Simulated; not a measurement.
# F on W(100): change of the work function

Aim: the work function of W(100) at several coverages of F (hollow site), and the dipole that each adsorbate carries.

Method: plane-wave DFT, PBE, built-in PAW.

Report form: the programs' logs are mostly left out.

## Step 1: Starting point

The cell holds 5 atoms: 5 W. Cell: a = 3.160 Å, b = 3.160 Å, c = 24.320 Å, α = 90.0°, β = 90.0°, γ = 90.0°. Vacuum lies along c.

Structure file:

```cif
data_structure
_symmetry_space_group_name_H-M 'P 1'
_symmetry_Int_Tables_number 1
_cell_length_a 3.1600
_cell_length_b 3.1600
_cell_length_c 24.3200
_cell_angle_alpha 90.000
_cell_angle_beta 90.000
_cell_angle_gamma 90.000
_cell_volume 242.85
loop_
_atom_site_label
_atom_site_type_symbol
_atom_site_fract_x
_atom_site_fract_y
_atom_site_fract_z
_atom_site_occupancy
W1 W 0.00000 0.00000 0.37007 1
W2 W 0.50000 0.50000 0.43503 1
W3 W 0.00000 0.00000 0.50000 1
W4 W 0.50000 0.50000 0.56497 1
W5 W 0.00000 0.00000 0.62993 1
```

## Step 2: The clean slab

The bare slab comes first, as the zero from which every change is counted. The two lowest layers are held at bulk places and the upper ones relax. The dipole correction removes the false field that a one-sided slab makes across the periodic vacuum, so each face gets a flat vacuum level of its own.

input.yaml reads:

```yaml
crystal:
  lattice:
    - [3.16, 0.0, 0.0]
    - [0.0, 3.16, 0.0]
    - [0.0, 0.0, 24.32]
  atoms:
    - { symbol: W, position: [0.0, 0.0, 0.3700657895] }
    - { symbol: W, position: [0.5, 0.5, 0.4350328947] }
    - { symbol: W, position: [0.0, 0.0, 0.5] }
    - { symbol: W, position: [0.5, 0.5, 0.5649671053] }
    - { symbol: W, position: [0.0, 0.0, 0.6299342105] }
kpoints:
  mp_grid: { grid: [12, 12, 1] }
hamiltonian:
  xc: pbe
scf:
  occupations: { method: fermi_dirac, width: 0.1 }
  convergence: { dr2_threshold: 1.0e-08 }
efield:
  axis: 3
  dipole_correction: true
  ramp_position: 0.97
  ramp_width: 0.06
relax:
  f_tol: 0.02
  max_steps: 60
  constraints: [{ sites: [0, 1] }]
output:
  write_potential: true
  write_density: true
  volumetric_format: npy
```

On the command line:

```console
> dft run input.yaml --threads 4 --pin off --max-ram 6144MiB --backend cpu --events-out ev --progress --plain --runs-dir out
```

The job ended after 31 s (4 threads of Intel Xeon Platinum 8259CL at 2.50GHz (Skylake/Cascade Lake), shared host; peak memory 0.69 GiB).

Step by step:

| step | energy less that of the first step (eV) | largest force component (eV/Å) |
| --- | --- | --- |
| 1 | 0.0000 | 1.5923 |
| 2 | 0.2389 | 2.9711 |
| 3 | -0.1112 | 0.2016 |
| 4 | -0.1130 | 0.0101 |

Relaxation step 2 was tried and not accepted.

Forces are held to the 8 operations that the run works with; a distortion that breaks them can't arise in this run.

The atoms that moved most (Å):

| atom | dx | dy | dz | length |
| --- | --- | --- | --- | --- |
| W5 | 0.000 | 0.000 | -0.086 | 0.086 |
| W4 | 0.000 | 0.000 | 0.064 | 0.064 |

Final coordinates:

```xyz
5
Lattice="3.1600 0.0000 0.0000 0.0000 3.1600 0.0000 0.0000 0.0000 24.3200" Properties=species:S:1:pos:R:3
W     0.0000    0.0000    9.0000
W     1.5800    1.5800   10.5800
W     0.0000    0.0000   12.1592
W     1.5800    1.5800   13.8038
W     0.0000    0.0000   15.2342
```

Numbers from this step:

```
energy at zero smearing        : -51918.9390 eV
work function, upper face      : 4.140 eV
work function, lower face      : 4.251 eV
dipole along the normal        : 0.006111 e·Å
step between the vacuum levels : -0.1107 eV
```

Running mean over 1.58 Å of the planar mean; the ramp of the sawtooth is left out. The electron's electrostatic potential energy less the Fermi level by z:

| z (Å) | electron's electrostatic potential energy less the Fermi level (eV) |
| --- | --- |
| 3.0 | 4.25 |
| 3.5 | 4.25 |
| 4.0 | 4.25 |
| 4.5 | 4.25 |
| 5.0 | 4.24 |
| 5.5 | 4.22 |
| 6.0 | 4.16 |
| 6.5 | 3.97 |
| 7.0 | 3.41 |
| 7.5 | 1.68 |
| 8.0 | -2.58 |
| 8.5 | -8.00 |
| 9.0 | -11.3 |
| 9.5 | -12.2 |
| 10.0 | -12.4 |
| 10.5 | -12.5 |
| 11.0 | -12.6 |
| 11.5 | -12.7 |
| 12.0 | -12.6 |
| 12.5 | -12.2 |
| 13.0 | -12.0 |
| 13.5 | -12.4 |
| 14.0 | -13.4 |
| 14.5 | -13.9 |
| 15.0 | -13.0 |
| 15.5 | -10.2 |
| 16.0 | -5.21 |
| 16.5 | -0.0115 |
| 17.0 | 2.77 |
| 17.5 | 3.68 |
| 18.0 | 3.99 |
| 18.5 | 4.09 |
| 19.0 | 4.12 |
| 19.5 | 4.13 |
| 20.0 | 4.14 |
| 20.5 | 4.14 |
| 21.0 | 4.14 |

The relaxation took 4 steps and lowered the energy by 0.11 eV; the largest force on the free atoms ends at 0.010 eV/Å.

The work function of the upper face is 4.14 eV.

## Step 3: Adsorbate added, k-mesh 6×6×1, coverage 0.25 ML

System of this step: W20F (F/W(100)). The cell holds 21 atoms: 20 W and 1 F. Its edges and angles: a = 6.320 Å, b = 6.320 Å, c = 24.834 Å, α = 90.0°, β = 90.0°, γ = 90.0°. Vacuum lies along c.

The clean slab as it ended is repeated in the plane and the adsorbate is set on one face; the cell's size fixes the coverage, and the k-mesh shrinks with it to keep the sampling density about even. Adsorbate and upper layers relax, since the dipole depends on the height.

input.yaml reads:

```yaml
crystal:
  lattice:
    - [6.32, 0.0, 0.0]
    - [0.0, 6.32, 0.0]
    - [0.0, 0.0, 24.8342063339]
  atoms:
    - { symbol: W, position: [0.0, 0.0, 0.3624033673] }
    - { symbol: W, position: [0.25, 0.25, 0.4260252917] }
    - { symbol: W, position: [0.0, 0.0, 0.4896137373] }
    - { symbol: W, position: [0.25, 0.25, 0.5558376118] }
    - { symbol: W, position: [0.0, 0.0, 0.6134364082] }
    - { symbol: W, position: [0.0, 0.5, 0.3624033673] }
    - { symbol: W, position: [0.25, 0.75, 0.4260252917] }
    - { symbol: W, position: [0.0, 0.5, 0.4896137373] }
    - { symbol: W, position: [0.25, 0.75, 0.5558376118] }
    - { symbol: W, position: [0.0, 0.5, 0.6134364082] }
    - { symbol: W, position: [0.5, 0.0, 0.3624033673] }
    - { symbol: W, position: [0.75, 0.25, 0.4260252917] }
    - { symbol: W, position: [0.5, 0.0, 0.4896137373] }
    - { symbol: W, position: [0.75, 0.25, 0.5558376118] }
    - { symbol: W, position: [0.5, 0.0, 0.6134364082] }
    - { symbol: W, position: [0.5, 0.5, 0.3624033673] }
    - { symbol: W, position: [0.75, 0.75, 0.4260252917] }
    - { symbol: W, position: [0.5, 0.5, 0.4896137373] }
    - { symbol: W, position: [0.75, 0.75, 0.5558376118] }
    - { symbol: W, position: [0.5, 0.5, 0.6134364082] }
    - { symbol: F, position: [0.25, 0.25, 0.6375966327] }
kpoints:
  mp_grid: { grid: [6, 6, 1] }
hamiltonian:
  xc: pbe
scf:
  occupations: { method: fermi_dirac, width: 0.1 }
  convergence: { dr2_threshold: 1.0e-08 }
efield:
  axis: 3
  dipole_correction: true
  ramp_position: 0.97
  ramp_width: 0.06
relax:
  f_tol: 0.02
  max_steps: 60
  constraints: [{ sites: [0, 1, 5, 6, 10, 11, 15, 16] }]
output:
  dos: { projected: true, e_range: [-8, 4] }
  write_potential: true
  write_density: true
  volumetric_format: npy
  elf: true
```

Elapsed: 6 min, on 4 threads; peak memory 4.2 GiB.

This run has no spin polarisation although its electron count is odd.

Step by step:

| step | energy less that of the first step (eV) | largest force component (eV/Å) |
| --- | --- | --- |
| 1 | 0.0000 | 4.1426 |
| 2 | -0.9186 | 1.4613 |
| 3 | -0.9481 | 0.7496 |
| 4 | -0.9862 | 1.3965 |
| 5 | -1.1865 | 0.3032 |
| 6 | -1.2175 | 0.0678 |
| 7 | -1.2197 | 0.0238 |
| 8 | -1.2197 | 0.0019 |

The run keeps the 8 symmetry operations that it works with, so distortions that break them were not tested.

The atoms that moved most (Å):

| atom | dx | dy | dz | length |
| --- | --- | --- | --- | --- |
| F21 | 0.000 | 0.000 | 0.374 | 0.374 |
| W20 | 0.177 | 0.177 | 0.065 | 0.259 |
| W10 | -0.177 | 0.177 | 0.065 | 0.259 |
| W15 | 0.177 | -0.177 | 0.065 | 0.259 |
| W5 | -0.177 | -0.177 | 0.065 | 0.259 |
| W19 | 0.000 | 0.000 | -0.129 | 0.129 |
| W3 | 0.022 | 0.022 | 0.017 | 0.035 |
| W8 | 0.022 | -0.022 | 0.017 | 0.035 |

Final coordinates:

```xyz
21
Lattice="6.3200 0.0000 0.0000 0.0000 6.3200 0.0000 0.0000 0.0000 24.8342" Properties=species:S:1:pos:R:3
W     0.0000    0.0000    9.0000
W     1.5800    1.5800   10.5800
W     0.0219    0.0219   12.1764
W     1.5800    1.5800   13.8387
W    -0.1770   -0.1770   15.2994
W     0.0000    3.1600    9.0000
W     1.5800    4.7400   10.5800
W     0.0219    3.1381   12.1764
W     1.5800    4.7400   13.8007
W    -0.1770    3.3370   15.2994
W     3.1600    0.0000    9.0000
W     4.7400    1.5800   10.5800
W     3.1381    0.0219   12.1764
W     4.7400    1.5800   13.8007
W     3.3370   -0.1770   15.2994
W     3.1600    3.1600    9.0000
W     4.7400    4.7400   10.5800
W     3.1381    3.1381   12.1764
W     4.7400    4.7400   13.6744
W     3.3370    3.3370   15.2994
F     1.5800    1.5800   16.2085
```

This step gave:

```yaml
energy_at_zero_smearing: -208484.2251 eV
work_function_upper_face: 4.200 eV
work_function_lower_face: 4.237 eV
dipole_along_the_normal: 0.008132 e·Å
step_between_the_vacuum_levels: -0.03684 eV
```

Running mean over 1.58 Å of the planar mean; the ramp of the sawtooth is left out. The electron's electrostatic potential energy less the Fermi level by z:

| z (Å) | electron's electrostatic potential energy less the Fermi level (eV) |
| --- | --- |
| 3.5 | 4.24 |
| 4.0 | 4.24 |
| 4.5 | 4.23 |
| 5.0 | 4.23 |
| 5.5 | 4.21 |
| 6.0 | 4.14 |
| 6.5 | 3.96 |
| 7.0 | 3.40 |
| 7.5 | 1.68 |
| 8.0 | -2.55 |
| 8.5 | -7.95 |
| 9.0 | -11.3 |
| 9.5 | -12.1 |
| 10.0 | -12.3 |
| 10.5 | -12.4 |
| 11.0 | -12.5 |
| 11.5 | -12.5 |
| 12.0 | -12.6 |
| 12.5 | -12.6 |
| 13.0 | -12.5 |
| 13.5 | -12.6 |
| 14.0 | -12.9 |
| 14.5 | -13.1 |
| 15.0 | -12.9 |
| 15.5 | -11.4 |
| 16.0 | -7.07 |
| 16.5 | -1.59 |
| 17.0 | 2.08 |
| 17.5 | 3.59 |
| 18.0 | 4.02 |
| 18.5 | 4.15 |
| 19.0 | 4.18 |
| 19.5 | 4.19 |
| 20.0 | 4.20 |
| 20.5 | 4.20 |
| 21.0 | 4.20 |
| 21.5 | 4.20 |

The density of states has structure finer than the step of the table below, so its rows give means over 0.25 eV, whole bins alone (the curve runs from -8 to 1.98 eV). Peaks (eV: height): -3.730: 36.1, -2.980: 38.3, -2.470: 51.3, -2.320: 39.1, -0.120: 35.3, 1.260: 34.8, 1.890: 38.9.

The density of states by energy, zero at the Fermi level; means over each step:

| energy (eV) | density of states (states/eV a cell) |
| --- | --- |
| -7.75 | 1.48 |
| -7.50 | 1.58 |
| -7.25 | 2.65 |
| -7.00 | 9.96 |
| -6.75 | 12.7 |
| -6.50 | 5.92 |
| -6.25 | 3.99 |
| -6.00 | 6.83 |
| -5.75 | 7.82 |
| -5.50 | 9.54 |
| -5.25 | 13.7 |
| -5.00 | 14.2 |
| -4.75 | 14.1 |
| -4.50 | 13.3 |
| -4.25 | 21.6 |
| -4.00 | 28.8 |
| -3.75 | 16.8 |
| -3.50 | 15.0 |
| -3.25 | 16.8 |
| -3.00 | 31.0 |
| -2.75 | 23.3 |
| -2.50 | 27.5 |
| -2.25 | 25.6 |
| -2.00 | 23.0 |
| -1.75 | 25.4 |
| -1.50 | 20.6 |
| -1.25 | 17.4 |
| -1.00 | 16.7 |
| -0.75 | 14.8 |
| -0.50 | 20.8 |
| -0.25 | 19.5 |
| 0.00 | 20.7 |
| 0.25 | 20.9 |
| 0.50 | 18.1 |
| 0.75 | 19.5 |
| 1.00 | 19.1 |
| 1.25 | 29.7 |
| 1.50 | 25.9 |
| 1.75 | 28.4 |

Projected DOS per atom over height of the atomic layer and energy from the Fermi level. Layers: W4 W4 W4 W4 W4 F from below.

Ten even steps from '0' (0.0 states/eV) to '9' (7.6 states/eV), each cell a mean:
```
211110
211110
101010
100010
200010
200010
100010
110010
111110
111110
121110
011110
011100
111110
001100
001100
001000
000000
000001
000009
000000
000000
```
Columns: height of the atomic layer (Å) from 9 to 16.2 (not evenly spaced); rows upwards: energy from the Fermi level (eV) from -7.96 to 1.95.

Electrostatic potential energy in the ca plane at fractional y = 0.250, with atoms of W and F within 0.2 Å of it. With pseudopotentials it is smooth inside the atoms' cores, unlike the true potential.

Ten even steps from '0' (-56 eV) to '9' (9 eV), each cell a mean:
```
99999998899999998899999999999999999999999999
99999876578999876678999999999999999999999999
99999741137999741137999999999999999999999999
99999610015898610015899999999999999999999999
99999610015898610015899999999999999999999999
99999741137999741137999999999999999999999999
99999876678999876678999999999999999999999999
99999998899999998899999999999999999999999999
99999999999999999999999999999999999999999999
99999987789999987789999999999999999999999999
99999863357999863357999889999999999999999999
99999720016899720015895348999999999999999999
99999610005898610004883127999999999999999999
99999720016899720015895348999999999999999999
99999863358999863357999889999999999999999999
99999988789999988789999999999999999999999999
99999999999999999999999999999999999999999999
```
Columns run along c (16.0 Å, from fractional 0.31 to 0.96 of the cell; values clipped at the 3rd and 97th percentile), rows up along a (6.3 Å). Atoms in or near the plane, at fractional coordinates: W at (0.43, 0.25), W at (0.56, 0.25), W at (0.43, 0.75), W at (0.56, 0.75), F at (0.65, 0.25).

Valence density in the ca plane at fractional y = 0.250, with atoms of W and F within 0.2 Å of it. It is the smooth field of the valence electrons, not physical close to the nuclei.

Values in units of 1e0 e/Å³, 9 rows by 16 columns, each cell a mean:
```
0.1 0.3 0.5 0.4 0.3 0.4 0.5 0.2 0.1 0.0 0.0 0.0 0.0 0.0 0.0 0.0
0.1 0.2 2.9 2.5 0.3 2.0 3.4 0.3 0.1 0.0 0.0 0.0 0.0 0.0 0.0 0.0
0.1 0.2 3.3 3.0 0.3 2.4 3.9 0.3 0.1 0.0 0.0 0.0 0.0 0.0 0.0 0.0
0.1 0.2 0.7 0.7 0.3 0.6 0.8 0.2 0.1 0.0 0.0 0.0 0.0 0.0 0.0 0.0
0.1 0.3 0.3 0.3 0.3 0.3 0.3 0.2 0.1 0.0 0.0 0.0 0.0 0.0 0.0 0.0
0.1 0.2 1.4 1.2 0.3 0.9 1.7 0.3 1.0 0.2 0.0 0.0 0.0 0.0 0.0 0.0
0.1 0.2 3.6 3.3 0.3 2.4 4.3 0.6 7.6 0.9 0.0 0.0 0.0 0.0 0.0 0.0
0.1 0.2 2.0 1.8 0.3 1.3 2.5 0.3 2.0 0.3 0.0 0.0 0.0 0.0 0.0 0.0
0.1 0.3 0.3 0.3 0.3 0.3 0.3 0.2 0.1 0.0 0.0 0.0 0.0 0.0 0.0 0.0
```
Columns run along c (16.0 Å, from fractional 0.31 to 0.96 of the cell), rows up along a (6.3 Å). Atoms in or near the plane, at fractional coordinates: W at (0.43, 0.25), W at (0.56, 0.25), W at (0.43, 0.75), W at (0.56, 0.75), F at (0.65, 0.25).

ELF in the ca plane at fractional y = 0.250, with atoms of W and F within 0.2 Å of it. It is the smooth field of the valence electrons, not physical close to the nuclei.

Ten even steps from '0' (0.00) to '9' (0.79), each cell a mean:
```
45555542245555543245543210000000000000000000
44555433333565433333554321100000000000000000
34554368773454368863355432100000000000000000
34442384384242384483245432110000000000000000
34443384384243384483245432110000000000000000
34554367773454367763355432100000000000000000
44555433334565433333554321100000000000000000
45555543245555543345543210000000000000000000
45555554456545654455431100000000000000000000
44556532235555532233311332100000000000000000
34555346653465346653126886310000000000000000
34553377683253377684159999510000000000000000
34552273274243273274179699620000000000000000
34553377683354377683159999510000000000000000
34555345643465446653126886300000000000000000
44556532235555532233311332000000000000000000
45555554456545654455431100000000000000000000
```
Columns run along c (16.0 Å, from fractional 0.31 to 0.96 of the cell), rows up along a (6.3 Å). Atoms in or near the plane, at fractional coordinates: W at (0.43, 0.25), W at (0.56, 0.25), W at (0.43, 0.75), W at (0.56, 0.75), F at (0.65, 0.25).

The relaxation took 8 steps and lowered the energy by 1.2 eV; the largest force on the free atoms ends at 0.0019 eV/Å.

By hand: a sheet of dipoles makes a step −p/(ε₀A) in the electron's potential. With e/ε₀ = 180.95 V·Å, p = 0.008132 e·Å and A = 39.94 Å², that is −180.95 × (0.008132) / 39.94 = -0.037 eV, and the two vacuum levels of the run differ by -0.037 eV.

The covered face has 4.20 eV, +0.06 eV against the clean one; the bare back face has moved by -0.01 eV, a measure of how thin the slab is.

## Step 4: Adsorbate added, k-mesh 12×12×1, coverage 1 ML

System of this step: W5F (F/W(100)). The cell holds 6 atoms: 5 W and 1 F. Cell: a = 3.160 Å, b = 3.160 Å, c = 24.834 Å, α = 90.0°, β = 90.0°, γ = 90.0°. Vacuum lies along c.

Another coverage, to see how the dipoles act on each other as their distance changes.

input.yaml, the sections that differ from step 3:

```yaml
crystal:
  lattice:
    - [3.16, 0.0, 0.0]
    - [0.0, 3.16, 0.0]
    - [0.0, 0.0, 24.8342063339]
  atoms:
    - { symbol: W, position: [0.0, 0.0, 0.3624033673] }
    - { symbol: W, position: [0.5, 0.5, 0.4260252917] }
    - { symbol: W, position: [0.0, 0.0, 0.4896137373] }
    - { symbol: W, position: [0.5, 0.5, 0.5558376118] }
    - { symbol: W, position: [0.0, 0.0, 0.6134364082] }
    - { symbol: F, position: [0.5, 0.5, 0.6375966327] }
kpoints:
  mp_grid: { grid: [12, 12, 1] }
relax:
  f_tol: 0.02
  max_steps: 60
  constraints: [{ sites: [0, 1] }]
output:
  write_potential: true
  write_density: true
  volumetric_format: npy
# hamiltonian, scf, efield: as in step 3
```

The job ended after 49 s (4 threads; peak memory 0.74 GiB).

The steps of the relaxation:

| step | energy less that of the first step (eV) | largest force component (eV/Å) |
| --- | --- | --- |
| 1 | 0.0000 | 4.8142 |
| 2 | -0.9672 | 3.1117 |
| 3 | -1.6461 | 1.7089 |
| 4 | -2.0059 | 0.9245 |
| 5 | -2.1554 | 0.5170 |
| 6 | -2.1920 | 0.0689 |
| 7 | -2.1923 | 0.0084 |

The run keeps the 8 symmetry operations that it works with, so distortions that break them were not tested.

The atoms that moved most (Å):

| atom | dx | dy | dz | length |
| --- | --- | --- | --- | --- |
| F6 | 0.000 | 0.000 | 0.889 | 0.889 |
| W5 | 0.000 | 0.000 | 0.062 | 0.062 |
| W4 | 0.000 | 0.000 | -0.044 | 0.044 |
| W3 | 0.000 | 0.000 | 0.009 | 0.009 |

The relaxed structure:

```cif
data_structure
_symmetry_space_group_name_H-M 'P 1'
_symmetry_Int_Tables_number 1
_cell_length_a 3.1600
_cell_length_b 3.1600
_cell_length_c 24.8342
_cell_angle_alpha 90.000
_cell_angle_beta 90.000
_cell_angle_gamma 90.000
_cell_volume 247.98
loop_
_atom_site_label
_atom_site_type_symbol
_atom_site_fract_x
_atom_site_fract_y
_atom_site_fract_z
_atom_site_occupancy
W1 W 0.00000 0.00000 0.36240 1
W2 W 0.50000 0.50000 0.42603 1
W3 W 0.00000 0.00000 0.48996 1
W4 W 0.50000 0.50000 0.55407 1
W5 W 0.00000 0.00000 0.61591 1
F6 F 0.50000 0.50000 0.67339 1
```

This step gave:

| Quantity | Value |
| --- | --- |
| energy at zero smearing | -52727.5792 eV |
| work function, upper face | 6.272 eV |
| work function, lower face | 4.257 eV |
| dipole along the normal | -0.1112 e·Å |
| step between the vacuum levels | 2.016 eV |

Running mean over 1.58 Å of the planar mean; the ramp of the sawtooth is left out. Table of electron's electrostatic potential energy less the Fermi level by z:

z (Å), electron's electrostatic potential energy less the Fermi level (eV) and a bar from the least value:
```
        4        4.3 ###########################
        5        4.2 ###########################
        6        4.2 ###########################
        7        3.4 #########################
        8       -2.6 ################
        9      -11.3 ##
       10      -12.4 #
       11      -12.6 
       12      -12.7 
       13      -12.6 
       14      -12.8 
       15      -12.6 
       16       -8.1 #######
       17        0.4 #####################
       18        5.7 #############################
       19        6.3 ##############################
       20        6.3 ##############################
       21        6.3 ##############################
```

The relaxation took 7 steps and lowered the energy by 2.2 eV; the largest force on the free atoms ends at 0.0084 eV/Å.

The covered face has 6.27 eV, +2.13 eV against the clean one; the bare back face has moved by +0.01 eV, a measure of how thin the slab is.

## Step 5: Work function against coverage

This step: plane-wave DFT, PBE, built-in PAW; work function against coverage.

The runs are now put side by side.

This step gave:

```yaml
work_function_of_the_clean_face: 4.140 eV
largest_change_of_the_work_function: 2.132 eV
```

The work function of the covered face by coverage:

| coverage (adsorbates/nm²) | work function of the covered face (eV) |
| --- | --- |
| 0.00 | 4.14 |
| 2.50 | 4.20 |
| 10.01 | 6.27 |

The dipole per adsorbate comes from the change of the cell's dipole. Coverage, by row:

| coverage (1/nm²) | coverage (ML) | work function (eV) | change (eV) | dipole per adsorbate, positive end outwards (debye) | mean height of the added atoms over the highest substrate atom (Å) |
| --- | --- | --- | --- | --- | --- |
| 2.504 | 0.25 | 4.2 | 0.05996 | -0.078 | 0.9091 |
| 10.01 | 1 | 6.272 | 2.132 | -0.564 | 1.427 |

## Step 6: Summary of results

| Quantity | Value |
| --- | --- |
| work function of the clean face | 4.14 eV |
| work function at 0.25 ML | 4.20 eV |
| work function at 1 ML | 6.27 eV |
| dipole per adsorbate at 0.25 ML, positive end outwards | -0.08 D |

**Reading.** At the lowest coverage F changes the work function of W(100) by under 0.15 eV, within the error of so thin a slab; the largest change, +2.13 eV, comes at higher coverage. The slab has 5 layers, at the tabulated experimental lattice constant, one starting site was run, and quantum-size effects of a slab this thin can reach one or two tenths of an eV.

[Logs are printed without paths, hosts, clocks, repeated set-up lines and the standing remarks that a program may print on its own settings, such as how far it seeks lower states.]

[Hosts, paths, dates, database ids (printed as entryN), source tags and the programs' standing remarks are cut or masked in the printed files.]

[Maps of the electrostatic potential energy from the program leave out the sawtooth potential of an applied field or a dipole correction, so their vacuum need not be flat; planar profiles and work functions include it.]

[The density of states shown here was stored with 400 of the rows of the run's finer table, so its peaks can read low, often by over a quarter, or be missed, and its means over a window can be off by a tenth or more.]
